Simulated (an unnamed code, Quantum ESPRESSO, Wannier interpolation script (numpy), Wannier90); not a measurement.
# free-standing square Ni monolayer, spacing 2.976 A: intrinsic Hall effects, part 2 of 3

How large a transverse current does the Berry curvature of free-standing square Ni monolayer, spacing 2.976 A drive, and how does it follow the filling?

Quantum ESPRESSO and Wannier90; PBE, plane waves, spinors with spin–orbit coupling; Wannier interpolation.

So far. Step 2 (Self-consistent run): The run ends ferromagnetic, in the typed pattern.

## 7. Check of the interpolation

Level of this step: PBE plane-wave DFT on spinors with spin-orbit coupling, PseudoDojo norm-conserving fully relativistic potentials; Wannier interpolation (Wannier90).

Before any sum the model is held against the path.

w.win reads:

```
(the same file with)
geninterp = true
```

Command:

```sh
> OMP_NUM_THREADS=1 postw90.x w > geninterp.out
```

Log:

```text
[excerpt: banners, tables of k-points and intermediate centres left out]
                                    SYSTEM
                                    ------
                              Lattice Vectors (Ang)
                    a_1     2.976000   0.000000   0.000000
                    a_2     0.000000   2.976000   0.000000
                    a_3     0.000000   0.000000  14.000000
                   Unit Cell Volume:     123.99206  (Ang^3)
                        Reciprocal-Space Vectors (Ang^-1)
                    b_1     2.111285   0.000000   0.000000
                    b_2     0.000000   2.111285   0.000000
                    b_3     0.000000   0.000000   0.448799
 *----------------------------------------------------------------------------*
 |   Site       Fractional Coordinate          Cartesian Coordinate (Ang)     |
 +----------------------------------------------------------------------------+
 | ni   1   0.00000   0.00000   0.50000   |    0.00000   0.00000   7.00000    |
 *----------------------------------------------------------------------------*
 *-------------------------------- POSTW90 -----------------------------------*
 |  Number of Wannier Functions               :                18             |
 |  Number of electrons per state             :                 1             |
 |  Scissor shift applied to conduction bands :             0.000             |
 |  Number of valence bands                   :       not defined             |
 |  Fermi energy (eV)                         :             0.000             |
 |  Output verbosity (1=low, 5=high)          :                 1             |
 |  Timing Level (1=low, 5=high)              :                 1             |
 |  Optimisation (0=memory, 3=speed)          :                 3             |
[... cut ...]
 *----------------------------------------------------------------------------*
 *----------------------------------------------------------------------------*
 *------------------------Generic Band Interpolation--------------------------*
 |  Compute Properties at given k-points      :                 T             |
 |  Calculate band gradients                  :                 F             |
 |  Write data into a single file             :                 T             |
 *----------------------------------------------------------------------------*
 *---------------------------------- K-MESH ----------------------------------*
 +----------------------------------------------------------------------------+
 |                    Distance to Nearest-Neighbour Shells                    |
 |                    ------------------------------------                    |
 |          Shell             Distance (Ang^-1)          Multiplicity         |
 |          -----             -----------------          ------------         |
 +----------------------------------------------------------------------------+
 | The b-vectors are chosen automatically                                     |
 | The following shells are used:                       1,  2                 |
 +----------------------------------------------------------------------------+
 |                        Shell   # Nearest-Neighbours                        |
 |                        -----   --------------------                        |
 |                          1               4                                 |
 |                          2               2                                 |
 +----------------------------------------------------------------------------+
 | Completeness relation is fully satisfied [Eq. (B1), PRB 56, 12847 (1997)]  |
 +----------------------------------------------------------------------------+
 |                  b_k Vectors (Ang^-1) and Weights (Ang^2)                  |
 |                  ----------------------------------------                  |
 |            No.         b_k(x)      b_k(y)      b_k(z)        w_b           |
 |            ---        --------------------------------     --------        |
 +----------------------------------------------------------------------------+
 |                           b_k Directions (Ang^-1)                          |
 |                           -----------------------                          |
 |            No.           x           y           z                         |
 |            ---        --------------------------------                     |
 +----------------------------------------------------------------------------+
 Reading restart information from file w.chk :
 written on   at 22:25:33 ... done
 *---------------------------------------------------------------------------*
 |                      Generic Band Interpolation routines                  |
 *---------------------------------------------------------------------------*
 |                                All done.                                  |
 *---------------------------------------------------------------------------*
 All done: postw90 exiting
```

Wannier model against the run's bands. The electronic bands at the labelled points (eV, zero at the Fermi level; # counts the bands kept):

```csv
point,#7,#8,#9,#10,#11,#12,#13,#14
Γ,-1.04,-0.91,-0.31,-0.02,0.07,0.22,1.88,1.90
halfway,-0.97,-0.83,-0.37,-0.19,0.05,0.05,3.33,3.41
X,-0.61,-0.12,-0.06,0.07,1.61,1.67,1.73,2.12
halfway,-0.52,-0.47,-0.19,-0.01,2.35,2.62,3.20,3.26
M,-0.46,-0.38,0.04,0.23,5.03,5.09,5.13,5.18
halfway,-0.72,-0.63,-0.35,-0.19,-0.13,0.01,6.05,6.17
Γ,-1.04,-0.91,-0.31,-0.02,0.07,0.22,1.88,1.90
```

The same for DFT:

```csv
point,#7,#8,#9,#10,#11,#12,#13,#14
Γ,-1.04,-0.91,-0.31,-0.02,0.07,0.22,1.88,1.90
X,-0.61,-0.12,-0.06,0.07,1.57,1.60,1.71,2.09
M,-0.46,-0.38,0.05,0.23,4.83,4.87,4.92,4.96
Γ,-1.04,-0.91,-0.31,-0.02,0.07,0.22,1.88,1.90
```

Read from the output:

```
miss along the path near the Fermi energy, r.m.s.  : 0.0113 eV
miss along the path near the Fermi energy, largest : 0.0988 eV
```

## 8. Hall conductivity by postw90

postw90 sums the same curvature point by point at zero temperature, here on a coarse mesh as a check of size and sign.

w.win reads:

```
(the same file with)
berry = true
berry_task = ahc
berry_kmesh = 55 55 1
fermi_energy_min = -3.6709
fermi_energy_max = -1.6709
fermi_energy_step = 0.1
```

Command:

```sh
> OMP_NUM_THREADS=1 mpirun -n 2 postw90.x w > ahc.out
```

Log:

```text
[excerpt: banners, tables of k-points and intermediate centres left out]
                                    SYSTEM
                                    ------
                              Lattice Vectors (Ang)
                    a_1     2.976000   0.000000   0.000000
                    a_2     0.000000   2.976000   0.000000
                    a_3     0.000000   0.000000  14.000000
                   Unit Cell Volume:     123.99206  (Ang^3)
                        Reciprocal-Space Vectors (Ang^-1)
                    b_1     2.111285   0.000000   0.000000
                    b_2     0.000000   2.111285   0.000000
                    b_3     0.000000   0.000000   0.448799
 *----------------------------------------------------------------------------*
 |   Site       Fractional Coordinate          Cartesian Coordinate (Ang)     |
 +----------------------------------------------------------------------------+
 | ni   1   0.00000   0.00000   0.50000   |    0.00000   0.00000   7.00000    |
 *----------------------------------------------------------------------------*
 *-------------------------------- POSTW90 -----------------------------------*
 |  Number of Wannier Functions               :                18             |
 |  Number of electrons per state             :                 1             |
 |  Scissor shift applied to conduction bands :             0.000             |
 |  Number of valence bands                   :       not defined             |
 |  Fermi energy     :      21 steps from   -3.671 to   -1.671 eV             |
 |  Output verbosity (1=low, 5=high)          :                 1             |
 |  Timing Level (1=low, 5=high)              :                 1             |
 |  Optimisation (0=memory, 3=speed)          :                 3             |
[... cut ...]
 ==========     0.0000     0.0000   675.1475
 Fermi energy (ev):   -2.6709
  Points triggering refinement:   12( 0.40%)
 AHC (S/cm)       x          y          z
 ==========    -0.0000    -0.0000   452.4931
 Fermi energy (ev):   -2.5709
  Points triggering refinement:    0( 0.00%)
 AHC (S/cm)       x          y          z
 ==========     0.0000    -0.0000   165.9040
 Fermi energy (ev):   -2.4709
  Points triggering refinement:    0( 0.00%)
 AHC (S/cm)       x          y          z
 ==========     0.0000     0.0000    95.4027
 Fermi energy (ev):   -2.3709
  Points triggering refinement:    0( 0.00%)
 AHC (S/cm)       x          y          z
 ==========     0.0000     0.0000    64.4376
 Fermi energy (ev):   -2.2709
  Points triggering refinement:    0( 0.00%)
 AHC (S/cm)       x          y          z
 ==========     0.0000     0.0000    48.8839
 Fermi energy (ev):   -2.1709
  Points triggering refinement:    0( 0.00%)
 AHC (S/cm)       x          y          z
 ==========     0.0000     0.0000    40.7549
 Fermi energy (ev):   -2.0709
  Points triggering refinement:    0( 0.00%)
 AHC (S/cm)       x          y          z
 ==========     0.0000     0.0000    29.3615
 Fermi energy (ev):   -1.9709
  Points triggering refinement:    0( 0.00%)
 AHC (S/cm)       x          y          z
 ==========     0.0000     0.0000    24.5592
 Fermi energy (ev):   -1.8709
  Points triggering refinement:    0( 0.00%)
 AHC (S/cm)       x          y          z
 ==========     0.0000     0.0000    20.2267
 Fermi energy (ev):   -1.7709
  Points triggering refinement:    0( 0.00%)
 AHC (S/cm)       x          y          z
 ==========     0.0000     0.0000    16.1423
 Fermi energy (ev):   -1.6709
  Points triggering refinement:    0( 0.00%)
 AHC (S/cm)       x          y          z
 ==========     0.0000     0.0000    14.6041
 All done: postw90 exiting
```

T = 0 K, mesh [55, 55, 1]. Anomalous Hall conductivity, xy against shift of the Fermi energy, zero at the Fermi energy typed for the model:

| shift of the Fermi energy (eV) | anomalous Hall conductivity, xy (e²/h) |
| --- | --- |
| -1.000 | -0.709 |
| -0.900 | -0.51 |
| -0.800 | -0.763 |
| -0.700 | -1.37 |
| -0.600 | -1.96 |
| -0.500 | -0.939 |
| -0.400 | -0.482 |
| -0.300 | 0.231 |
| -0.200 | 1.36 |
| -0.100 | 2.44 |
| 0.000 | 1.64 |
| 0.100 | 0.6 |
| 0.200 | 0.345 |
| 0.300 | 0.233 |
| 0.400 | 0.177 |
| 0.500 | 0.147 |
| 0.600 | 0.106 |
| 0.700 | 0.089 |
| 0.800 | 0.073 |
| 0.900 | 0.058 |
| 1.000 | 0.053 |

The scan is centred on the Fermi energy typed for the model. At zero temperature and on this coarse mesh it is a rough check: at zero shift it gives 1.635 against 1.758 from the script's dense sum.

[end of part 2 of 3]

[Logs and program files are shortened in this print: banners, set-up blocks, solver, clock and traceback lines can be left out without a mark of their own.]

[Logs are printed without paths, hosts, clocks, repeated set-up lines and the standing remarks that a program may print on its own settings, such as how far it seeks lower states.]

[Hosts, paths, dates, database ids (printed as entryN), source tags and the programs' standing remarks are cut or masked in the printed files.]

[Where a cell is said to come from a database of computed structures, the database is the Materials Project.]

[Lattice constants of own cells that a recipe calls measured were typed without a cited source.]

[This study's Quantum ESPRESSO runs used version 7.5.]
